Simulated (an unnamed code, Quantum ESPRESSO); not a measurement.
# Biaxial stiffness and cubic anharmonicity of a 1T-PtTe₂ monolayer from total energies at four strains

## Problem

A PtTe₂ monolayer grown on a substrate or clamped over a hole is often strained equally along both in-plane axes. Its stiffness sets the energy cost of a small mismatch, and its third-order constant tells when stretching and compressing must be treated differently.

In the 1T sheet a plane of platinum lies between two planes of tellurium. The cell and atomic heights were first relaxed with one plane-wave code and its PAW data. The energies below come from a second code with ultrasoft pseudopotentials, so the starting cell need not be the minimum of this series. In each run the in-plane lattice was scaled and the atomic heights were held. A further run, at strain ε∗, is withheld as a test.

| quantity | symbol | value | unit | origin |
| --- | --- | --- | --- | --- |
| area of the unstrained cell | A | 14.02 | Å² | computed [1] |
| strain step | h | 1.5 | % | setting of the series |
| strain of the outer fitted row | ε_4 | −3 | % | setting of the series |
| strain of the withheld run | ε^* | 3 | % | setting of the series |
| energy of the cell at −1.5 % less that at zero strain | E_- | 45.86 | meV | computed [2] |
| energy of the cell at 1.5 % less that at zero strain | E_+ | 9.74 | meV | computed [2] |
| energy of the cell at −3 % less that at zero strain | E_4 | 154.95 | meV | computed [2] |

[1] Computed: unnamed code, plane-wave DFT, PBE, unnamed-code PAW.

[2] Computed: Quantum ESPRESSO 7.5, plane-wave DFT, PBE, GBRV ultrasoft pseudopotentials.

Constants: e = 1.6022×10⁻¹⁹ C.

1. Relate the energy to the biaxial strain, and find the stiffness K = C₁₁ + C₁₂.
2. Find the cubic coefficient and its ratio to the harmonic one.
3. Find the strain of least energy and the residual stress of the starting cell.
4. Predict the energy at ε∗ with a parabola through the three middle rows, and with a cubic through all four.

## Solution

### Energy of an equally stretched sheet

For equal strains ε along both axes, linear elasticity gives the energy per area

u = ½C₁₁ε² + C₁₂ε² + ½C₂₂ε² = Kε²

since C₁₁ = C₂₂ in a hexagonal sheet. A starting cell away from the minimum adds a linear term, and the first anharmonic correction is cubic. Cutting the series there, the energy per cell relative to zero strain is

ΔE = aε + bε² + cε³

Division by ε gives a quantity whose leading variation is a straight line:

Y = ΔE/ε = a + bε + cε²

With strains in per cent, the three strained rows give

Y₋ = 45.86/(−1.500) = −30.57 meV per %

Y₊ = 9.74/1.500 = 6.493 meV per %

Y₄ = 154.95/(−3.000) = −51.65 meV per %

### Stiffness

Between the rows at ±h the cubic term cancels from the slope of Y:

b = (Y₊ − Y₋)/(2h) = (6.493 + 30.57)/(2 × 1.500) = 12.35 meV per %²

The stiffness is b/A. The factor 10⁻³ turns meV into eV, 10⁴ turns %⁻² into a pure number, and 10²⁰ turns Å⁻² into m⁻²:

K = 12.35 × 10⁻³ × 10⁴ / 14.02 × 1.6022×10⁻¹⁹ × 10²⁰ = 141.1 N/m

A value in GPa would need a layer thickness, which is a convention.

### Cubic term

The mean of Y at ±h is the linear coefficient of the parabola through the three middle rows:

a₂ = a + ch² = (6.493 − 30.57)/2 = −12.04 meV per %

Subtracting this parabola's line from Y at the outer row isolates c:

c = (Y₄ − a₂ − bε₄)/(ε₄² − h²)

c = (−51.65 + 12.04 + 12.35 × 3.000)/(3.000² − 1.500²) = −2.560/6.750 = −0.379 meV per %³

With ε as a pure number, the ratio of the cubic to the harmonic coefficient is

100c/b = 100 × (−0.379)/12.35 = −3.07

so that the nonlinear part of the energy is AKε²(1 − 3.07ε). The negative sign means that the monolayer softens when stretched and stiffens when compressed. The ratio combines the third-order elastic constants with the difference between linear and finite strain.

### Residual stress

Removing the cubic contribution from a₂ gives

a = a₂ − ch² = −12.04 + 0.379 × 1.500² = −11.19 meV per %

Neglecting the small cubic shift of the minimum,

ε₀ = −a/(2b) = 11.19/(2 × 12.35) = 0.45 %

Both axes do work under biaxial strain, so the stress is σ₀ = a/(2A) = −Kε₀, or about −0.6 N/m with tension positive. The starting cell is under compression at this level of calculation. This reflects the change of method, since the first code's own relaxation left far less stress; it isn't an intrinsic stress of PtTe₂.

### Energy at the withheld strain

The parabola gives

E₂∗ = a₂ε∗ + bε∗² = −12.04 × 3.000 + 12.35 × 3.000² = 75.03 meV

and the cubic law gives

E₃∗ = aε∗ + bε∗² + cε∗³ = −11.19 × 3.000 + 12.35 × 3.000² − 0.379 × 3.000³ = 67.35 meV

| quantity | estimate | reference | unit | estimate less reference |
| --- | --- | --- | --- | --- |
| energy at 3 %, cubic law | 67.35 | 67.81 (a) | meV | −0.46 (−0.7 %) |
| energy at 3 %, parabola | 75.03 | 67.81 (a) | meV | +7.22 (+10.6 %) |
| stiffness, against a parabola fitted to five strains at another level | 141.1 | 136.9 (b) | N/m | +4.2 (+3.1 %) |

(a) Full calculation of the withheld strain, by Quantum ESPRESSO 7.5, plane-wave DFT, PBE, GBRV ultrasoft pseudopotentials.

(b) Full calculation: Quantum ESPRESSO 7.5, plane-wave DFT, PBE, PseudoDojo norm-conserving pseudopotentials.

## What the comparison says about PtTe₂

The references are calculations, not measurements. The parabola is 7.22 meV too high at the withheld strain because it lacks the softening under tension. The cubic law removes nearly all of this error, although its outer row lies in compression and the test lies in tension.

The remaining miss can be traced. Adding the cubic law at +2h and −2h cancels its odd terms:

E₃∗ + E₄ = 8bh² = 4(E₊ + E₋)

Using this relation directly shows that about 0.1 meV of the 0.46 meV miss comes from rounded coefficients. A quartic term dε⁴ would add 32dh⁴ to the true sum on the left but only 8dh⁴ to the right, making the prediction miss by −24dh⁴. The sign therefore points to a positive d. Alone this would be weak evidence, since an error of only 0.1 meV in E₊ or E₋ enters the prediction fourfold, but the series with norm-conserving pseudopotentials gives a positive d too.

The stiffness is 3.1 % above the value from norm-conserving pseudopotentials at the same geometry. The quartic term can't explain this: a positive d would raise the reference, which was fitted over a wider range, and by well under one per cent. The change of pseudopotentials acts mainly through the preferred lattice constant. The local stiffness is proportional to b + 3cε, which falls by about 9 % for each 1 % of stretch. The full calculations put the minimum for the ultrasoft pseudopotentials at a lattice constant roughly 0.3 % larger, so the common cell is more compressed there and therefore stiffer, which accounts for most of the difference.

For a real sheet, the held heights matter too. Free tellurium planes would move inward under tension and outward under compression, lowering the energy in both cases. The relaxed stiffness is therefore smaller than 141.1 N/m. The clamped sheet is already noticeably anharmonic at 3 % strain, where the cubic term is about a tenth of the harmonic one. The fit doesn't separate C₁₁ from C₁₂, and it gives no warrant for strains near rupture.

Measured cost of this study's runs, whether or not they are used above (PBE, Te2Pt, k-mesh 12×12×1), on shared hosts:

| program | run | atoms | cutoff | hardware | wall time |
| --- | --- | --- | --- | --- | --- |
| unnamed code | cell relaxation | 3 | 420 eV | 4 threads of Arm Neoverse V2 | 12 s |
